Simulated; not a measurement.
## Photoemission of C(111) with F on 50 % of the top atoms and H on the rest

Aim: core-level components, unfolded bands and work function of C(111) with F on 50 % of the top atoms and H on the rest.

Main program and level: unnamed code; DFT, PBE, plane-wave PAW, scalar-relativistic; PAW set soft_1.

Report form: the programs' logs are mostly left out.

## (1) Set-up

The cell holds 32 atoms: 2 F, 6 H and 24 C. Its edges and angles: a = 5.044 Å, b = 5.044 Å, c = 21.024 Å, α = 90.0°, β = 90.0°, γ = 60.0°. It derives from C. How the cell was made: terminated face; group: F; share of top atoms: 0.5; rest: H; oxygen in back bonds: 0; lower face: H. Regions: ad, 4 atoms (2 F and 2 H); L1, 4 atoms (4 C); L2, 4 atoms (4 C); L3, 4 atoms (4 C); mid, 4 atoms (4 C); rest, 12 atoms (8 C and 4 H). Vacuum lies along c.

## (2) Relaxation

Levels and vacuum steps follow bond lengths, so the atoms are relaxed first. 12 atoms are held to stand for the bulk. A dipole correction cancels the field between unlike faces.

The input, input.yaml:

```yaml
crystal:
  lattice:
    - [5.044499777, 0.0, 0.0]
    - [2.5222498885, 4.3686649563, 0.0]
    - [0.0, 0.0, 21.0236689229]
  atoms:
    - { symbol: F, position: [0.0, 0.0, 0.667041941] }
    - { symbol: F, position: [0.5, 0.0, 0.667041941] }
    - { symbol: H, position: [0.0, 0.5, 0.654674927] }
    - { symbol: H, position: [0.5, 0.5, 0.654674927] }
    - { symbol: C, position: [0.0, 0.0, 0.606158182] }
    - { symbol: C, position: [0.5, 0.0, 0.606158182] }
    - { symbol: C, position: [0.0, 0.5, 0.606158182] }
    - { symbol: C, position: [0.5, 0.5, 0.606158182] }
[... 20 atom lines left out ...]
    - { symbol: H, position: [0.0, 0.0, 0.332958059] }
    - { symbol: H, position: [0.5, 0.0, 0.332958059] }
    - { symbol: H, position: [0.0, 0.5, 0.332958059] }
    - { symbol: H, position: [0.5, 0.5, 0.332958059] }
kpoints:
  mp_grid: { grid: [6, 6, 1] }
scf:
  occupations: { method: fermi_dirac, width: 0.02 }
  n_extra_bands: 23
hamiltonian:
  xc: pbe
  pseudopotentials: { kind: paw, paw: { folder: soft_1 } }
output:
  forces: true
  write_potential: true
  volumetric_format: []
efield:
  axis: 3
  dipole_correction: true
relax:
  f_tol: 0.03
  max_steps: 70
  constraints: [{ sites: [20, 21, 22, 23, 24, 25, 26, 27, 28, 29, 30, 31] }]
```

The run is started by

```console
$ dft run input.yaml --threads 4 --pin off --max-ram 11264MiB --backend cpu --events-out ev --progress --plain --runs-dir out
```

Wall time 74 s (4 threads of Arm Neoverse V1, shared host); peak memory 1.2 GiB.

The steps of the relaxation:

| step | energy less that of the first step (eV) | largest force component (eV/Å) |
| --- | --- | --- |
| 1 | 0.0000 | 5.2610 |
| 2 | -0.6315 | 2.4811 |
| 3 | -0.7820 | 0.6271 |
| 4 | -0.7118 | 1.3167 |
| 5 | -0.7940 | 0.0744 |
| 6 | -0.7941 | 0.0162 |

Relaxation step 4 was tried and not accepted.

The run keeps the 4 symmetry operations that it works with, so distortions that break them were not tested.

The atoms that moved most (Å):

| atom | dx | dy | dz | length |
| --- | --- | --- | --- | --- |
| F1 | 0.000 | 0.001 | 0.103 | 0.103 |
| F2 | 0.000 | 0.001 | 0.103 | 0.103 |
| H3 | 0.000 | -0.002 | 0.075 | 0.075 |
| H4 | 0.000 | -0.002 | 0.075 | 0.075 |
| C5 | 0.000 | 0.004 | -0.020 | 0.020 |
| C6 | 0.000 | 0.004 | -0.020 | 0.020 |
| C10 | 0.000 | 0.006 | 0.011 | 0.012 |
| C9 | 0.000 | 0.006 | 0.011 | 0.012 |

This step gave:

| Item | Value |
| --- | --- |
| free energy | -7731.9375 eV |
| Fermi energy | 2.341 eV |
| symmetry operations | 4 |
| gap on the k-mesh | 2.817 eV |
| ionisation potential, upper face | 6.202 eV |
| upper vacuum level less the lowest empty level (Kohn–Sham affinity) | 3.385 eV |
| ionisation potential, lower face | 3.613 eV |

The relaxation ends 25 meV an atom lower, with a largest force component of 0.016 eV/Å on the free atoms.

## (3) Layer-resolved bands, DOS and potential

This is the main run. States are solved along the surface zone's path and weighed by where they lie along the normal, since photoemission sees the top layers. The cell holds 4 small cells, so the bands are unfolded.

The input, input.yaml:

```yaml
crystal:
  lattice:
    - [5.044499777, 0.0, 0.0]
    - [2.5222498885, 4.3686649563, 0.0]
    - [0.0, 0.0, 21.0236689229]
  atoms:
    - { symbol: F, position: [-0.0001066285, 0.000213257, 0.6719578018] }
    - { symbol: F, position: [0.4998933715, 0.000213257, 0.6719578018] }
    - { symbol: H, position: [0.0001887237, 0.4996225525, 0.6582515657] }
    - { symbol: H, position: [0.5001887237, 0.4996225525, 0.6582515657] }
    - { symbol: C, position: [-0.0004469835, 0.0008939671, 0.6052015519] }
    - { symbol: C, position: [0.4995530165, 0.0008939671, 0.6052015519] }
    - { symbol: C, position: [0.000275856, 0.499448288, 0.6060378481] }
    - { symbol: C, position: [0.500275856, 0.499448288, 0.6060378481] }
[... 20 atom lines left out ...]
    - { symbol: H, position: [0.0, 0.0, 0.332958059] }
    - { symbol: H, position: [0.5, 0.0, 0.332958059] }
    - { symbol: H, position: [0.0, 0.5, 0.332958059] }
    - { symbol: H, position: [0.5, 0.5, 0.332958059] }
kpoints:
  mp_grid: { grid: [6, 6, 1] }
scf:
  occupations: { method: fermi_dirac, width: 0.02 }
  n_extra_bands: 23
hamiltonian:
  xc: pbe
  pseudopotentials: { kind: paw, paw: { folder: soft_1 } }
output:
  forces: true
  write_potential: true
  volumetric_format: []
  dos:
    projected:
      site_lists:
        adsorbate: [0, 1, 2, 3]
        layer_1: [4, 5, 6, 7]
        layer_2: [8, 9, 10, 11]
        layer_3: [12, 13, 14, 15]
        middle: [16, 17, 18, 19]
        other_layers: [20, 21, 22, 23, 24, 25, 26, 27, 28, 29, 30, 31]
    de: 0.05
    e_range: [-30, 12]
    method: { smearing: { sigma: 0.12, scheme: gaussian } }
  eigenstates:
    kpoints:
      - [0.33333333, -0.33333333, 0.0]
      - [0.25, -0.375, 0.0]
      - [0.16666667, -0.41666667, 0.0]
      - [0.08333333, -0.45833333, 0.0]
      - [0.0, 0.5, 0.0]
      - [-0.08333333, 0.45833333, 0.0]
      # [... 29 more points ...]
      - [0.25, 0.5, 0.0]
      - [0.29166667, -0.41666667, 0.0]
    e_range: [-8.0, 6.0]
    unfold:
      supercell_matrix: [[2, 0, 0], [0, 2, 0], [0, 0, 1]]
      layers:
        axis: 3
        edges: [0.142696, 0.438996, 0.439096, 0.561354, 0.561454, 0.862217]
efield:
  axis: 3
  dipole_correction: true
```

It took 1.7 min on 4 threads; peak memory 1.8 GiB.

Numbers from this step:

* Fermi energy: 2.335 eV
* zero of energy: valence-band maximum
* share of occupied states in no projected shell: 0.004 of the occupied states in the window
* ionisation potential, lower face: 3.612 eV

A(k,E), total over k along the path and E. Zero: valence-band maximum.

Ten even steps from '_' (0.00 eV⁻¹) to '@' (3.27 eV⁻¹), each cell a mean:
```
::....--__..==--****##@@@@@@##++----==----==--==--::::----::
::::::--==::::++----++####****====++--..--====--++==::....::
________..--__..====::........::**==--==--..--++--__________
__________..--____--++==--==++==..__..--==--..______________
______________--______::----..____..--______________________
______________..--..____________--::________________________
__________________::==------==--..__________________________
______________________......________________________________
____________________________________________________________
____________________________________________________________
____________________________________________________________
____________________..++%%##::______________________________
__________________..++==::--++==..__________________________
______________..--++++%%%%%%**====--________________________
____________----==**@@**@@####@@**++++..____________________
________::--..--++**++**==**##==++==--****==--::..__________
......--::..--++++==++::....--**++--====--==++++++--::......
::--::..::--==++==++::......::--==++--::--==========--::::..
----++**++++%%****++::......::==++##****==----::----==++==--
**++--::::======++==------------==--====++++++++++====--++**
++++==--**++--==--____________..----------++++++++==----==++
::::..======--==::__....________..--::::::::::::====++++--::
```
Columns: k along the path (Å⁻¹) from 0 to 3.93; rows upwards: E (eV) from -6.29 to 6.99.

A(k,E), top over k along the path and E. Zero: valence-band maximum.

Values in eV⁻¹, 12 rows by 16 columns, each cell a mean:
```
0.27 0.24 0.25 0.36 0.60 0.69 0.84 0.79 0.60 0.43 0.27 0.36 0.37 0.30 0.24 0.28
0.02 0.02 0.02 0.04 0.32 0.47 0.52 0.50 0.44 0.32 0.29 0.28 0.34 0.14 0.05 0.02
0.00 0.00 0.00 0.01 0.01 0.03 0.10 0.07 0.02 0.02 0.03 0.02 0.01 0.01 0.00 0.00
0.00 0.00 0.00 0.00 0.01 0.02 0.02 0.02 0.01 0.01 0.00 0.00 0.00 0.00 0.00 0.00
0.00 0.00 0.00 0.00 0.01 0.01 0.01 0.01 0.01 0.00 0.00 0.00 0.00 0.00 0.00 0.00
0.00 0.00 0.00 0.00 0.01 0.01 0.03 0.02 0.01 0.01 0.00 0.00 0.00 0.00 0.00 0.00
0.00 0.00 0.00 0.01 0.02 0.26 0.52 0.45 0.13 0.01 0.01 0.01 0.01 0.00 0.00 0.00
0.02 0.01 0.01 0.12 0.34 0.81 0.92 0.91 0.63 0.30 0.05 0.02 0.01 0.01 0.01 0.02
0.09 0.15 0.25 0.29 0.68 0.56 0.47 0.52 0.65 0.61 0.54 0.52 0.48 0.33 0.15 0.09
0.64 0.65 0.63 0.73 0.61 0.47 0.28 0.33 0.56 0.60 0.62 0.45 0.43 0.50 0.63 0.64
0.43 0.40 0.46 0.63 0.75 0.63 0.53 0.53 0.66 0.67 0.66 0.68 0.67 0.58 0.43 0.44
0.44 0.35 0.53 0.54 0.42 0.18 0.16 0.16 0.23 0.42 0.36 0.50 0.52 0.55 0.43 0.43
```
Columns: k along the path (Å⁻¹) from 0 to 3.93; rows upwards: E (eV) from -6.29 to 6.99.

A(k,E), middle over k along the path and E. Zero: valence-band maximum.

Ten even steps from '_' (0.00 eV⁻¹) to '@' (1.58 eV⁻¹), each cell a mean:
```
______..____..::==--==##%%%%++..____......::..........::::..
..........__....__..::::::::::::::........::--::==--........
________________________________..::::::__..--++::__________
______________________________________..--::..______________
____________________________________________________________
____________________________________________________________
____________________________________________________________
____________________________________________________________
____________________________________________________________
____________________________________________________________
____________________________________________________________
______________________==**++..______________________________
__________________..==--..::==--..__________________________
______________..--==--::::::::::--::________________________
____________--::::====++@@##--========..____________________
________::::__..----++%%==**##--::..::++++--::..____________
____..::..__..------++..____::++==......::----==--::..______
__....____..::--::==..______..::--++::......::::----::..____
::::::::::--++------__________::::====--....____..::::::::::
==--::....--::::==::..........::::..----==--::::....::::--==
====::::==--..::::______________::..::..::======--......--==
....__::......::..________________::............::::::--::..
```
Columns: k along the path (Å⁻¹) from 0 to 3.93; rows upwards: E (eV) from -6.29 to 6.99.

A(k,E), bottom over k along the path and E. Zero: valence-band maximum.

Ten even steps from '0' (0.00 eV⁻¹) to '9' (1.31 eV⁻¹), each cell a mean:
```
321500323456665421434544323553
012361031123433113314654542000
000036102100000032244123100000
000003800232113310263200000000
000000271001220004710000000000
000000028400000186000000000000
000000000697679820000000000000
000000000002321000000000000000
000000000000000000000000000000
000000000000000000000000000000
000000000000000000000000000000
000000000003651000000000000000
000000000143224300000000000000
000000002449997332000000000000
000000223595657853310000000000
000012024643135354343210000000
000110134430001432443333210000
001001244300000143223444432100
124335855200000135443323333321
853224344333332233223444433368
453354232000000013211222343344
111443320000000002321222246521
```
Columns: k along the path (Å⁻¹) from 0 to 3.93; rows upwards: E (eV) from -6.29 to 6.99.

Peaks of A(k,E) at the labelled points: for each region the eleven nearest the zero at most, each over 6 % of that point's highest, less those above the energy where the solved bands run out; weight and spread sum the levels within three half widths or 0.3 eV, so near peaks share levels. Peaks of the spectral function, the first 40 of 116 rows:

| point | weight on | E (eV) | A (1/eV) | weight near the peak | rms spread of levels (eV) |
| --- | --- | --- | --- | --- | --- |
| K | total | -5.87 | 1.598 | 0.886 | 0.114 |
| K | total | -5.63 | 2.574 | 0.886 | 0.114 |
| K | total | -5.15 | 4.082 | 2.043 | 0.098 |
| K | total | -5.01 | 4.77 | 2.043 | 0.098 |
| K | total | -4.33 | 1.481 | 0.837 | 0.114 |
| K | total | -4.09 | 2.354 | 0.837 | 0.114 |
| K | total | -3.49 | 1.201 | 0.266 | 0 |
| K | total | -3.13 | 1.543 | 0.369 | - |
| K | total | 6.19 | 1.971 | 0.488 | - |
| K | top | -5.87 | 0.91 | 0.44 | 0.118 |
| K | top | -5.63 | 1.084 | 0.44 | 0.118 |
| K | top | -5.15 | 0.572 | 0.232 | 0.116 |
| K | top | -4.91 | 0.468 | 0.232 | 0.116 |
| K | top | -4.33 | 0.844 | 0.549 | 0.111 |
| K | top | -4.09 | 1.585 | 0.549 | 0.111 |
| K | top | -3.49 | 1.041 | 0.239 | 0 |
| K | top | -3.13 | 1.245 | 0.3 | - |
| K | top | -1.89 | 0.254 | 0.061 | 0 |
| K | top | 6.19 | 1.133 | 0.285 | - |
| K | middle | -5.63 | 1.077 | 0.29 | 0.08 |
| K | middle | -5.15 | 1.729 | 0.705 | 0.113 |
| K | middle | -4.99 | 1.16 | 0.705 | 0.113 |
| K | middle | -4.93 | 1.164 | 0.705 | 0.113 |
| K | middle | -4.33 | 0.445 | 0.214 | 0.115 |
| K | middle | -4.11 | 0.552 | 0.214 | 0.115 |
| K | middle | -3.49 | 0.109 | 0.019 | 0 |
| K | middle | -3.13 | 0.266 | 0.064 | 0 |
| K | middle | 6.19 | 0.689 | 0.172 | - |
| K | bottom | -5.87 | 0.397 | 0.156 | 0.119 |
| K | bottom | -5.63 | 0.412 | 0.156 | 0.119 |
| K | bottom | -5.01 | 3.191 | 1.105 | 0.081 |
| K | bottom | -4.09 | 0.226 | 0.074 | 0.118 |
| Γ | total | -4.83 | 3.221 | 0.871 | 0.036 |
| Γ | total | -4.41 | 1.3 | 0.287 | 0 |
| Γ | total | -3.49 | 0.807 | 0.322 | 0.135 |
| Γ | total | -3.21 | 0.73 | 0.322 | 0.135 |
| Γ | total | -2.55 | 1.317 | 0.273 | 0 |
| Γ | total | -1.99 | 6.867 | 1.928 | 0.031 |
| Γ | total | -1.55 | 4.036 | 0.901 | 0 |
| Γ | total | -1.03 | 5.819 | 1.929 | 0.049 |

The DOS has structure finer than the step of the table below, so its rows give means over 1 eV, whole bins alone (the curve runs from -27.0 to 7.83 eV). Peaks (eV: height): total -5.2: 13.5, -4.4: 15.3, 7.1: 14.7, 7.6: 16.3; C 2p -6.6: 10.00, -5.8: 10.5, -5.2: 10.1, -4.4: 10.2; F 2p -6.6: 1.98, -4.4: 2.91, -3.9: 3.21, -3.3: 2.64; C 2s -16.0: 3.52, -15.6: 4.40, -14.7: 5.92, -13.6: 3.62; H 1s -4.5: 1.48, 4.8: 1.19, 6.2: 0.965, 7.6: 1.22.

DOS against E, zero at the valence-band maximum; means over each step; values in states/eV/cell:

| E (eV) | total | C 2p | F 2p | C 2s | H 1s | F 2s |
| --- | --- | --- | --- | --- | --- | --- |
| -26 | 1.1e-4 | 1.3e-5 | 0 | 1.1e-5 | 0 | 8.3e-5 |
| -25 | 3.83 | 0.417 | 0.0830 | 0.319 | 0.00789 | 2.99 |
| -24 | 0.173 | 0.0166 | 0.00371 | 0.0118 | 2.7e-5 | 0.141 |
| -23 | 0 | 0 | 0 | 0 | 0 | 0 |
| -22 | 0 | 0 | 0 | 0 | 0 | 0 |
| -21 | 0.0347 | 0.00431 | 2.3e-5 | 0.0290 | 8.6e-4 | 3.1e-4 |
| -20 | 1.04 | 0.221 | 7.2e-4 | 0.787 | 0.0200 | 0.00845 |
| -19 | 1.52 | 0.473 | 0.00210 | 0.991 | 0.0304 | 0.0159 |
| -18 | 2.58 | 0.894 | 0.00595 | 1.56 | 0.0618 | 0.0319 |
| -17 | 2.77 | 1.07 | 0.00823 | 1.58 | 0.0548 | 0.0270 |
| -16 | 4.37 | 1.62 | 0.0211 | 2.54 | 0.103 | 0.0490 |
| -15 | 4.42 | 1.68 | 0.0297 | 2.53 | 0.103 | 0.0438 |
| -14 | 3.43 | 1.36 | 0.0319 | 1.90 | 0.0940 | 0.0306 |
| -13 | 3.14 | 1.39 | 0.0457 | 1.53 | 0.127 | 0.0311 |
| -12 | 3.92 | 2.35 | 0.0688 | 1.31 | 0.133 | 0.0252 |
| -11 | 5.99 | 3.77 | 0.168 | 1.70 | 0.229 | 0.0625 |
| -10 | 4.73 | 2.85 | 0.195 | 1.40 | 0.201 | 0.0477 |
| -9 | 3.59 | 2.38 | 0.249 | 0.773 | 0.141 | 0.0250 |
| -8 | 9.74 | 6.55 | 1.31 | 1.12 | 0.558 | 0.134 |
| -7 | 7.95 | 5.94 | 0.912 | 0.628 | 0.395 | 0.0309 |
| -6 | 10.1 | 7.83 | 1.12 | 0.663 | 0.481 | 0.0108 |
| -5 | 11.3 | 8.47 | 1.45 | 0.565 | 0.772 | 0.00559 |
| -4 | 11.5 | 7.97 | 2.38 | 0.375 | 0.713 | 0.00340 |
| -3 | 10.4 | 7.83 | 1.95 | 0.221 | 0.309 | 0.00154 |
| -2 | 6.63 | 5.44 | 0.655 | 0.127 | 0.379 | 6.2e-4 |
| -1 | 2.41 | 2.15 | 0.141 | 0.0460 | 0.0610 | 1.1e-4 |
| 0 | 0.446 | 0.432 | 0.0112 | 3.9e-4 | 4.2e-5 | 0 |
| 1 | 0 | 0 | 0 | 0 | 0 | 0 |
| 2 | 5.7e-5 | 0 | 0 | 0 | 1.2e-5 | 0 |
| 3 | 0.913 | 0.115 | 0.00117 | 0.0428 | 0.196 | 2.5e-4 |
| 4 | 1.17 | 0.157 | 6.6e-4 | 0.0903 | 0.277 | 1.4e-4 |
| 5 | 4.31 | 1.28 | 0.126 | 0.623 | 0.483 | 0.0468 |
| 6 | 8.84 | 3.18 | 0.268 | 1.43 | 0.796 | 0.0742 |
| 7 | 10.8 | 4.68 | 0.141 | 1.43 | 0.665 | 0.0360 |

Simulated valence spectra by photon energy, shown to 13 eV, since a deeper line would dwarf them at some energies; the 100 % can be that line's tail at the edge; this run's widths, added to any smearing of the DOS itself: Gaussian 0.15 eV, Lorentzian 0.1 eV plus 0.08 an eV of depth. Intensity against binding energy, zero at the valence-band maximum; values in % of the maximum within 13 eV:

| binding energy (eV) | 21.2 eV | 100 eV | 1486.7 eV | 5414.7 eV | 5950 eV |
| --- | --- | --- | --- | --- | --- |
| -1.0 | 1.72 | 1.61 | 2.25 | 2.02 | 2.01 |
| -0.5 | 2.33 | 2.05 | 2.57 | 2.24 | 2.23 |
| 0.0 | 6.98 | 4.12 | 3.43 | 2.65 | 2.63 |
| 0.5 | 10.9 | 6.43 | 5.07 | 3.78 | 3.75 |
| 1.0 | 22.9 | 13.2 | 8.20 | 5.37 | 5.29 |
| 1.5 | 45.2 | 27.3 | 16.0 | 9.85 | 9.67 |
| 2.0 | 58.3 | 40.4 | 21.8 | 12.3 | 12.0 |
| 2.5 | 77.5 | 67.0 | 34.3 | 17.8 | 17.3 |
| 3.0 | 82.3 | 84.6 | 43.3 | 21.8 | 21.1 |
| 3.5 | 80.5 | 90.2 | 49.1 | 26.0 | 25.3 |
| 4.0 | 91.7 | 99.7 | 56.6 | 31.3 | 30.5 |
| 4.5 | 98.4 | 93.0 | 61.6 | 38.9 | 38.2 |
| 5.0 | 90.7 | 75.5 | 57.2 | 39.7 | 39.2 |
| 5.5 | 80.7 | 67.1 | 54.1 | 39.0 | 38.5 |
| 6.0 | 78.4 | 62.3 | 58.2 | 45.1 | 44.6 |
| 6.5 | 74.0 | 62.9 | 62.1 | 49.4 | 49.0 |
| 7.0 | 61.5 | 51.4 | 61.0 | 51.8 | 51.5 |
| 7.5 | 64.0 | 54.9 | 76.1 | 67.8 | 67.6 |
| 8.0 | 62.6 | 60.3 | 93.0 | 85.5 | 85.3 |
| 8.5 | 48.4 | 46.4 | 80.1 | 75.1 | 75.0 |
| 9.0 | 32.3 | 29.2 | 63.5 | 60.9 | 60.9 |
| 9.5 | 27.0 | 24.1 | 63.7 | 62.3 | 62.3 |
| 10.0 | 31.9 | 28.3 | 86.5 | 85.9 | 85.8 |
| 10.5 | 33.1 | 30.1 | 97.7 | 97.5 | 97.5 |
| 11.0 | 27.7 | 29.2 | 99.6 | 99.6 | 99.6 |
| 11.5 | - | 25.6 | 91.6 | 91.9 | 91.9 |
| 12.0 | - | 21.2 | 80.0 | 80.4 | 80.4 |
| 12.5 | - | 19.0 | 79.1 | 79.9 | 79.9 |

(Continued in part 2 of 3.)

[Logs are printed without paths, hosts, clocks, repeated set-up lines and the standing remarks that a program may print on its own settings, such as how far it seeks lower states.]

[Hosts, paths, dates, database ids (printed as entryN), source tags and the programs' standing remarks are cut or masked in the printed files.]

[Maps of the electrostatic potential energy from the program leave out the sawtooth potential of an applied field or a dipole correction, so their vacuum need not be flat; work functions include it.]
